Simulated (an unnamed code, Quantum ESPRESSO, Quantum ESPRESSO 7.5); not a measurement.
# Band offsets of the CdS/InP(110) superlattice, 5 + 5 layers, a = 5.831 Å

Aim: valence and conduction offsets of the CdS/InP(110) superlattice, 5 + 5 layers, a = 5.831 Å from the line-up of mean potentials.

Calculated with Quantum ESPRESSO 7.5; plane-wave DFT, LDA, GBRV ultrasoft pseudopotentials (cross-check by the unnamed code with PAW datasets).

Most raw output is cut from this account.

### Step 1. Starting point

The cell holds 20 atoms: 5 Cd, 5 S, 5 In and 5 P. Cell: a = 5.831 Å, b = 4.123 Å, c = 20.616 Å, α = 90.0°, β = 90.0°, γ = 90.0°. Regions: CdS, 10 atoms (5 Cd and 5 S); InP, 10 atoms (5 In and 5 P). The structure's axis is c.

### Step 2. The superlattice in the unnamed code, atoms held

The atoms stay on the ideal cubic sites, so that each half of the superlattice is the very crystal whose bulk edges are computed below.

input.yaml reads:

```yaml
crystal:
  lattice:
    - [5.831, 0.0, 0.0]
    - [0.0, 4.1231396411, 0.0]
    - [0.0, 0.0, 20.6156982055]
  atoms:
    - { symbol: Cd, position: [0.0, 0.0, 0.0] }
    - { symbol: S, position: [0.25, 0.5, 0.0] }
    - { symbol: Cd, position: [0.5, 0.5, 0.1] }
    - { symbol: S, position: [0.75, 0.0, 0.1] }
    - { symbol: Cd, position: [0.0, 0.0, 0.2] }
    - { symbol: S, position: [0.25, 0.5, 0.2] }
    - { symbol: Cd, position: [0.5, 0.5, 0.3] }
    - { symbol: S, position: [0.75, 0.0, 0.3] }
    - { symbol: Cd, position: [0.0, 0.0, 0.4] }
    - { symbol: S, position: [0.25, 0.5, 0.4] }
    - { symbol: In, position: [0.5, 0.5, 0.5] }
    - { symbol: P, position: [0.75, 0.0, 0.5] }
    - { symbol: In, position: [0.0, 0.0, 0.6] }
    - { symbol: P, position: [0.25, 0.5, 0.6] }
    - { symbol: In, position: [0.5, 0.5, 0.7] }
    - { symbol: P, position: [0.75, 0.0, 0.7] }
    - { symbol: In, position: [0.0, 0.0, 0.8] }
    - { symbol: P, position: [0.25, 0.5, 0.8] }
    - { symbol: In, position: [0.5, 0.5, 0.9] }
    - { symbol: P, position: [0.75, 0.0, 0.9] }
kpoints:
  mp_grid: { grid: [6, 8, 1] }
hamiltonian:
  xc: lda
scf:
  occupations: { method: fermi_dirac, width: 0.02 }
  convergence: { dr2_threshold: 1.0e-08 }
output:
  eigenvalues: true
  write_potential: true
  write_density: true
  volumetric_format: npy
checkpoint:
  write: relax.run
  compress: false
  write_wavefunctions: false
```

Launch:

```
$ dft run input.yaml --threads 4 --pin off --max-ram 8192MiB --backend cpu --events-out ev --progress --plain --runs-dir out
```

Wall time 45 s (4 threads of Arm Neoverse V1, shared host); peak memory 2.2 GiB.

This step gave:

| Item | Value |
| --- | --- |
| free energy | -75860.7348 eV |
| Fermi energy | 7.310 eV |
| gap by band count | 0.3178 eV |
| symmetry operations | 4 |

### Step 3. Ground state of bulk CdS

Each bulk is run alone at the common lattice constant, to place its band edges against its own mean potential.

Level of this step: plane-wave DFT, LDA, GBRV ultrasoft pseudopotentials (Quantum ESPRESSO 7.5).

System of this step: CdS, zinc blende at a = 5.831 Å. Symmetry: F-43m, No. 216, cubic system. The conventional cell has a = 5.831 Å, b = 5.831 Å, c = 5.831 Å, α = 90.00°, β = 90.00°, γ = 90.00°. Nearest to Cd lie 4 S at 2.52 Å. S has 4 Cd at 2.52 Å nearest. Farther neighbours and most contacts between anions are not listed.

a.in reads:

```
&control
  prefix = 'a'
  outdir = './out'
  pseudo_dir = './pseudo'
  calculation = 'scf'
  tprnfor = .true.
/
&system
  ibrav = 0
  nat = 4
  ntyp = 2
  ecutwfc = 40
  ecutrho = 200
  occupations = 'smearing'
  smearing = 'fd'
  degauss = 0.002
/
&electrons
  conv_thr = 1e-07
  mixing_beta = 0.5
  electron_maxstep = 120
/
ATOMIC_SPECIES
  Cd  112.4140  cd_lda_v1.uspp.F.UPF
  S   32.0600  s_lda_v1.4.uspp.F.UPF
CELL_PARAMETERS angstrom
  5.83100000000000 0.00000000000000 0.00000000000000
  0.00000000000000 4.12313964109876 0.00000000000000
  0.00000000000000 0.00000000000000 4.12313964109876
ATOMIC_POSITIONS crystal
  Cd  0.000000000000 0.000000000000 0.000000000000
  S   0.250000000000 0.500000000000 0.000000000000
  Cd  0.500000000000 0.500000000000 0.500000000000
  S   0.750000000000 0.000000000000 0.500000000000
K_POINTS automatic
  6 8 8 0 0 0
```

Launch:

```
$ OMP_NUM_THREADS=1 mpirun -n 4 pw.x -nk 4 -in a.in > a.out
```

Numbers from this step:

- free energy: -3774.1365 eV
- Fermi energy: 5.797 eV

The run needed 8 iterations to bring the estimated error under 1e-07 Ry.

### Step 4. Bands along a path of bulk CdS

A bands run reads the converged density and follows the path given under K_POINTS.

a.bands.in, as its differences from the input of step 3:

```diff
@@ -1,7 +1,6 @@
 &control
-  prefix = 'a'
+  prefix = 'a.bands'
   outdir = './out'
   pseudo_dir = './pseudo'
-  calculation = 'scf'
-  tprnfor = .true.
+  calculation = 'bands'
 /
@@ -16,2 +15,3 @@
   degauss = 0.002
+  nbnd = 26
 /
@@ -34,3 +34,9 @@
   S   0.750000000000 0.000000000000 0.500000000000
-K_POINTS automatic
-  6 8 8 0 0 0
+K_POINTS crystal_b
+6
+  0.0000000000 0.0000000000 0.0000000000 20
+  1.0000000000 0.0000000000 0.0000000000 1
+  0.0000000000 0.0000000000 0.0000000000 20
+  0.5000000000 0.0000000000 0.5000000000 1
+  0.0000000000 0.0000000000 0.0000000000 20
+  0.0000000000 0.5000000000 0.5000000000 1
```

Launch:

```
$ cp -r out/a.save out/a.bands.save
$ cp out/a.xml out/a.bands.xml
$ OMP_NUM_THREADS=1 mpirun -n 4 pw.x -nk 4 -in a.bands.in > a.bands.out
```

Read from the output:

```
valence top, on the run's zero       : 5.362 eV
conduction bottom, on the run's zero : 6.195 eV
gap by band count                    : 0.8330 eV
```

Band numbers count within the set of bands kept for display; the cell holds two formula units, so the X point along 001 folds onto the zone centre. Electronic bands along the path, in eV, zero at the Fermi level, which the smearing puts inside the gap; v1 is the highest filled band, c1 the lowest empty one:

| point | v4 | v3 | v2 | v1 | c1 | c2 | c3 | c4 |
| --- | --- | --- | --- | --- | --- | --- | --- | --- |
| L | -1.22 | -1.22 | -1.22 | -1.22 | 2.30 | 2.30 | 6.37 | 6.37 |
| halfway | -2.49 | -1.84 | -0.85 | -0.85 | 2.08 | 3.54 | 4.84 | 5.60 |
| Γ | -2.39 | -0.44 | -0.43 | -0.43 | 0.40 | 2.87 | 3.71 | 5.87 |
| halfway | -2.81 | -2.70 | -1.50 | -1.50 | 2.92 | 4.14 | 4.80 | 4.80 |
| X | -2.39 | -2.39 | -2.39 | -2.39 | 2.87 | 2.87 | 3.71 | 3.71 |

### Step 5. Potential by pp.x of bulk CdS

plot_num = 11 writes the bare and Hartree potential, whose mean serves as the common reference.

a.pot.in reads:

```
&inputpp
  prefix = 'a'
  outdir = './out'
  filplot = 'a.pot.dat'
  plot_num = 11
/
```

Launch:

```
$ OMP_NUM_THREADS=1 mpirun -n 4 pp.x -in a.pot.in > a.pot.out
```

Electrostatic potential energy of an electron; zero at the Fermi level, which the smearing puts inside the gap. Table of potential energy, planar mean by z:

| z (Å) | potential energy, planar mean (eV) |
| --- | --- |
| 0.00 | -7.30 |
| 0.11 | -6.99 |
| 0.23 | -6.11 |
| 0.34 | -4.80 |
| 0.46 | -3.25 |
| 0.57 | -1.67 |
| 0.69 | -0.283 |
| 0.80 | 0.770 |
| 0.92 | 1.45 |
| 1.03 | 1.69 |
| 1.15 | 1.45 |
| 1.26 | 0.770 |
| 1.37 | -0.283 |
| 1.49 | -1.67 |
| 1.60 | -3.25 |
| 1.72 | -4.80 |
| 1.83 | -6.11 |
| 1.95 | -6.99 |
| 2.06 | -7.30 |
| 2.18 | -6.99 |
| 2.29 | -6.11 |
| 2.41 | -4.80 |
| 2.52 | -3.25 |
| 2.63 | -1.67 |
| 2.75 | -0.283 |
| 2.86 | 0.770 |
| 2.98 | 1.45 |
| 3.09 | 1.69 |
| 3.21 | 1.45 |
| 3.32 | 0.770 |
| 3.44 | -0.283 |
| 3.55 | -1.67 |
| 3.67 | -3.25 |
| 3.78 | -4.80 |
| 3.89 | -6.11 |
| 4.01 | -6.99 |

### Step 6. Planar and running averages of bulk CdS

A running mean over one period damps the atomic wiggles and leaves the mean of this pseudopotential's potential.

a.avg.in reads:

```
1
a.pot.dat
1.0
40
3
7.7916046953
```

Launch:

```
$ OMP_NUM_THREADS=1 average.x < a.avg.in > a.avg.out
```

Read from the output:

```
average.x's running mean over the crystal, on the run's own zero                  : 3.166 eV
mean potential by an exact Fourier window over the crystal, on the run's own zero : 3.166 eV
```

Electrostatic potential energy of an electron; zero at the Fermi level, which the smearing puts inside the gap; window 4.1231 Å. The potential energy, running mean stays at -2.63 eV for z from 0 to 4.02 Å.

### Step 7. SCF with pw.x of bulk InP

System of this step: InP, zinc blende at a = 5.831 Å. Symmetry: F-43m, No. 216, cubic system. Conventional cell: a = 5.831 Å, b = 5.831 Å, c = 5.831 Å, α = 90.00°, β = 90.00°, γ = 90.00°. Nearest to In lie 4 P at 2.52 Å. P has 4 In at 2.52 Å nearest. Farther neighbours are not listed.

b.in reads:

```
&control
  prefix = 'b'
  outdir = './out'
  pseudo_dir = './pseudo'
  calculation = 'scf'
  tprnfor = .true.
/
&system
  ibrav = 0
  nat = 4
  ntyp = 2
  ecutwfc = 40
  ecutrho = 200
  occupations = 'smearing'
  smearing = 'fd'
  degauss = 0.002
/
&electrons
  conv_thr = 1e-07
  mixing_beta = 0.5
  electron_maxstep = 120
/
ATOMIC_SPECIES
  In  114.8180  in_lda_v1.4.uspp.F.UPF
  P   30.9738  p_lda_v1.5.uspp.F.UPF
CELL_PARAMETERS angstrom
  5.83100000000000 0.00000000000000 0.00000000000000
  0.00000000000000 4.12313964109876 0.00000000000000
  0.00000000000000 0.00000000000000 4.12313964109876
ATOMIC_POSITIONS crystal
  In  0.000000000000 0.000000000000 0.000000000000
  P   0.250000000000 0.500000000000 0.000000000000
  In  0.500000000000 0.500000000000 0.500000000000
  P   0.750000000000 0.000000000000 0.500000000000
K_POINTS automatic
  6 8 8 0 0 0
```

Launch:

```
$ OMP_NUM_THREADS=1 mpirun -n 4 pw.x -nk 4 -in b.in > b.out
```

Read from the output:

- free energy: -4046.4326 eV
- Fermi energy: 7.219 eV

### Step 8. Band structure of bulk InP

b.bands.in, as its differences from the input of step 7:

```diff
@@ -1,7 +1,6 @@
 &control
-  prefix = 'b'
+  prefix = 'b.bands'
   outdir = './out'
   pseudo_dir = './pseudo'
-  calculation = 'scf'
-  tprnfor = .true.
+  calculation = 'bands'
 /
@@ -16,2 +15,3 @@
   degauss = 0.002
+  nbnd = 26
 /
@@ -34,3 +34,9 @@
   P   0.750000000000 0.000000000000 0.500000000000
-K_POINTS automatic
-  6 8 8 0 0 0
+K_POINTS crystal_b
+6
+  0.0000000000 0.0000000000 0.0000000000 20
+  1.0000000000 0.0000000000 0.0000000000 1
+  0.0000000000 0.0000000000 0.0000000000 20
+  0.5000000000 0.0000000000 0.5000000000 1
+  0.0000000000 0.0000000000 0.0000000000 20
+  0.0000000000 0.5000000000 0.5000000000 1
```

Launch:

```
$ cp -r out/b.save out/b.bands.save
$ cp out/b.xml out/b.bands.xml
$ OMP_NUM_THREADS=1 mpirun -n 4 pw.x -nk 4 -in b.bands.in > b.bands.out
```

Read from the output:

```
valence top, on the run's zero       : 6.932 eV
conduction bottom, on the run's zero : 7.472 eV
gap by band count                    : 0.5394 eV
```

Band numbers count within the set of bands kept for display; the cell holds two formula units, so the X point along 001 folds onto the zone centre. The electronic bands at the labelled points (eV, zero at the Fermi level, which the smearing puts inside the gap; v1 is the highest filled band, c1 the lowest empty one):

| point | v4 | v3 | v2 | v1 | c1 | c2 | c3 | c4 |
| --- | --- | --- | --- | --- | --- | --- | --- | --- |
| L | -1.31 | -1.31 | -1.31 | -1.31 | 1.04 | 1.04 | 4.41 | 4.41 |
| halfway | -3.13 | -2.11 | -0.88 | -0.88 | 1.34 | 2.11 | 3.99 | 4.38 |
| Γ | -2.71 | -0.29 | -0.29 | -0.29 | 0.25 | 1.29 | 1.83 | 3.65 |
| halfway | -3.36 | -3.34 | -1.77 | -1.77 | 2.01 | 2.72 | 3.89 | 4.02 |
| X | -2.71 | -2.71 | -2.71 | -2.71 | 1.29 | 1.29 | 1.83 | 1.83 |

### Step 9. Potential by pp.x of bulk InP

b.pot.in reads:

```
&inputpp
  prefix = 'b'
  outdir = './out'
  filplot = 'b.pot.dat'
  plot_num = 11
/
```

Launch:

```
$ OMP_NUM_THREADS=1 mpirun -n 4 pp.x -in b.pot.in > b.pot.out
```

### Step 10. Planar and running averages of bulk InP

b.avg.in reads:

```
1
b.pot.dat
1.0
40
3
7.7916046953
```

Launch:

```
$ OMP_NUM_THREADS=1 average.x < b.avg.in > b.avg.out
```

Read from the output:

* average.x's running mean over the crystal, on the run's own zero: 2.367 eV
* mean potential by an exact Fourier window over the crystal, on the run's own zero: 2.367 eV

### Step 11. SCF with pw.x of the superlattice

The superlattice gives the step of the mean potential between the two crystals; (110) layers are neutral, so no field builds up.

System of this step: CdS/InP(110) superlattice, 5 + 5 layers, a = 5.831 Å. The cell holds 20 atoms: 5 Cd, 5 S, 5 In and 5 P. Cell: a = 5.831 Å, b = 4.123 Å, c = 20.616 Å, α = 90.0°, β = 90.0°, γ = 90.0°. Regions: CdS, 10 atoms (5 Cd and 5 S); InP, 10 atoms (5 In and 5 P). The structure's axis is c.

ab.in reads:

```
&control
  prefix = 'ab'
  outdir = './out'
  pseudo_dir = './pseudo'
  calculation = 'scf'
  tprnfor = .true.
/
&system
  ibrav = 0
  nat = 20
  ntyp = 4
  ecutwfc = 40
  ecutrho = 200
  occupations = 'smearing'
  smearing = 'fd'
  degauss = 0.002
/
&electrons
  conv_thr = 1e-07
  mixing_beta = 0.5
  electron_maxstep = 120
/
ATOMIC_SPECIES
  Cd  112.4140  cd_lda_v1.uspp.F.UPF
  S   32.0600  s_lda_v1.4.uspp.F.UPF
  In  114.8180  in_lda_v1.4.uspp.F.UPF
  P   30.9738  p_lda_v1.5.uspp.F.UPF
CELL_PARAMETERS angstrom
  5.83100000000000 0.00000000000000 0.00000000000000
  0.00000000000000 4.12313964110000 0.00000000000000
  0.00000000000000 0.00000000000000 20.61569820550000
ATOMIC_POSITIONS crystal
  Cd  0.000000000000 0.000000000000 0.000000000000
  S   0.250000000000 0.500000000000 0.000000000000
  Cd  0.500000000000 0.500000000000 0.100000000000
  S   0.750000000000 0.000000000000 0.100000000000
  Cd  0.000000000000 0.000000000000 0.200000000000
  S   0.250000000000 0.500000000000 0.200000000000
  Cd  0.500000000000 0.500000000000 0.300000000000
  S   0.750000000000 0.000000000000 0.300000000000
  Cd  0.000000000000 0.000000000000 0.400000000000
  S   0.250000000000 0.500000000000 0.400000000000
  In  0.500000000000 0.500000000000 0.500000000000
  P   0.750000000000 0.000000000000 0.500000000000
  In  0.000000000000 0.000000000000 0.600000000000
  P   0.250000000000 0.500000000000 0.600000000000
  In  0.500000000000 0.500000000000 0.700000000000
  P   0.750000000000 0.000000000000 0.700000000000
  In  0.000000000000 0.000000000000 0.800000000000
  P   0.250000000000 0.500000000000 0.800000000000
  In  0.500000000000 0.500000000000 0.900000000000
  P   0.750000000000 0.000000000000 0.900000000000
K_POINTS automatic
  6 8 1 0 0 0
```

Launch:

```
$ OMP_NUM_THREADS=1 mpirun -n 4 pw.x -nk 2 -in ab.in > ab.out
```

This step gave:

* free energy: -19551.2492 eV
* Fermi energy: 6.648 eV

The run needed 37 iterations to bring the estimated error under 1e-07 Ry; the largest force on any atom, held or free, is 0.34 eV/Å.

### Step 12. Electrostatic potential of the superlattice

ab.pot.in reads:

```
&inputpp
  prefix = 'ab'
  outdir = './out'
  filplot = 'ab.pot.dat'
  plot_num = 11
/
```

Launch:

```
$ OMP_NUM_THREADS=1 mpirun -n 4 pp.x -in ab.pot.in > ab.pot.out
```

Electrostatic potential energy in the ca plane at fractional y = 0.000, with atoms of Cd and S and P and In within 0.2 Å of it. With pseudopotentials it is smooth inside the atoms' cores, unlike the true potential.

Ten even steps from '0' (-76 eV) to '9' (5 eV), each cell a mean:
```
99999864346899999753357999997410268999985201
98778976567887789865578877788643578877887534
85125898889962148988889741378877888511688877
72003899999840017999999600058999998200389999
84004899999951027999999720169999998300489999
97557999999985468999999864589999999755799999
99999999999999899999999998999999999988999999
99999999999999999999999999999999999999999999
99999999999999999999999999999999999999999999
99999999999999999999999999999999999999999999
99999999999999999999999999999999999999999999
99999999999999999999999999999999999999999999
99999999899999999999999999999988999999999988
99999987668999999976679999999755689999998655
99999975446899999754468999998521368999986312
99999864235899999743357999997300158999985100
```
Columns run along c (16.0 Å, from fractional 0.06 to 0.84 of the cell; values clipped at the 3rd and 97th percentile), rows up along a (5.8 Å). Atoms in or near the plane, at fractional coordinates: S at (0.10, 0.75), Cd at (0.20, 0.00), S at (0.30, 0.75), Cd at (0.40, 0.00), P at (0.50, 0.75), In at (0.60, 0.00), P at (0.70, 0.75), In at (0.80, 0.00).

### Step 13. Planar and running averages of the superlattice

ab.avg.in reads:

```
1
ab.pot.dat
1.0
200
3
7.7916046953
```

Launch:

```
$ OMP_NUM_THREADS=1 average.x < ab.avg.in > ab.avg.out
```

Read from the output:

| Item | Value |
| --- | --- |
| average.x's running mean in the CdS layers, on the run's own zero | 3.527 eV |
| slope of the running mean in the CdS layers | -3.60e-5 eV/Å |
| mean potential by an exact Fourier window in the CdS layers, on the run's own zero | 3.528 eV |
| average.x's running mean in the InP layers, on the run's own zero | 2.004 eV |
| slope of the running mean in the InP layers | -5.91e-5 eV/Å |
| mean potential by an exact Fourier window in the InP layers, on the run's own zero | 2.004 eV |

Electrostatic potential energy of an electron; zero at the Fermi level; window 4.1231 Å. The potential energy, running mean by z:

| z (Å) | potential energy, running mean (eV) |
| --- | --- |
| 0 | -3.51 |
| 1 | -3.17 |
| 2 | -3.13 |
| 3 | -3.12 |
| 4 | -3.11 |
| 5 | -3.12 |
| 6 | -3.13 |
| 7 | -3.15 |
| 8 | -3.39 |
| 9 | -3.82 |
| 10 | -4.09 |
| 11 | -4.54 |
| 12 | -4.63 |
| 13 | -4.64 |
| 14 | -4.65 |
| 15 | -4.65 |
| 16 | -4.64 |
| 17 | -4.62 |
| 18 | -4.50 |
| 19 | -4.03 |
| 20 | -3.78 |

### Step 14. Projections on atomic orbitals

projwfc.x splits the states by atom and orbital; the spilling says how much the atomic basis misses.

pdos.in reads:

```
&projwfc
  prefix = 'ab'
  outdir = './out'
  filpdos = 'pdos'
  Emin = 3.648
  Emax = 10.648
  DeltaE = 0.05
  ngauss = 0
  degauss = 0.006
/
```

Launch:

```
$ OMP_NUM_THREADS=1 mpirun -n 4 projwfc.x -in pdos.in > pdos.out
```

This step gave:

```
spilling of the projection : 0.0019
```

The density of states has structure finer than the step of the table below, so its rows give means over 0.25 eV, whole bins alone (the curve runs from -3.00 to 3.05 eV). Peaks (eV: height): -2.650: 22.6, -2.150: 20, -1.800: 18.4, 2.700: 19.9.

Gaussian width 0.006 Ry; cut where the computed bands begin to run out. The density of states by energy, zero at the Fermi level; means over each step:

energy (eV), density of states (states/eV a cell) and a bar:
```
    -2.75       17.6 ##########################
    -2.50       20.0 ##############################
    -2.25       17.7 ###########################
    -2.00       16.1 ########################
    -1.75       16.7 #########################
    -1.50       12.5 ###################
    -1.25       10.2 ###############
    -1.00        9.2 ##############
    -0.75        4.8 #######
    -0.50        3.5 #####
    -0.25        0.7 #
     0.00        0.1 
     0.25        0.1 
     0.50        0.0 
     0.75        0.1 
     1.00        0.8 #
     1.25        0.7 #
     1.50        3.9 ######
     1.75        3.8 ######
     2.00        7.1 ###########
     2.25       10.3 ###############
     2.50       12.9 ###################
     2.75       14.9 ######################
```

Projected DOS an atom over height of the atomic layer and energy from the Fermi level. Columns are the atomic layers from the bottom up.

Ten even steps from '0' (0.00 states/eV) to '9' (1.38 states/eV), each cell a mean:
```
3333334443
4444456665
3222354445
2111233333
1111111111
1111111111
0000000000
0000000000
0000000000
0000000000
0000000000
0000000000
0000011111
0000022222
1101153435
2222254445
3333365556
4666456565
5787555555
6777656665
7989756665
5656533333
```
Columns: height of the atomic layer (Å) from 0 to 18.6; rows upwards: energy from the Fermi level (eV) from -3.00 to 3.05.

(Part 1 of 2 ends here.)

[Logs are printed without paths, hosts, clocks, repeated set-up lines and the standing remarks that a program may print on its own settings, such as how far it seeks lower states.]

[Hosts, paths, dates, database ids (printed as entryN), source tags and the programs' standing remarks are cut or masked in the printed files.]

[Maps of the electrostatic potential energy from the unnamed code leave out the sawtooth potential of an applied field or a dipole correction, so their vacuum need not be flat; planar profiles and work functions include it.]
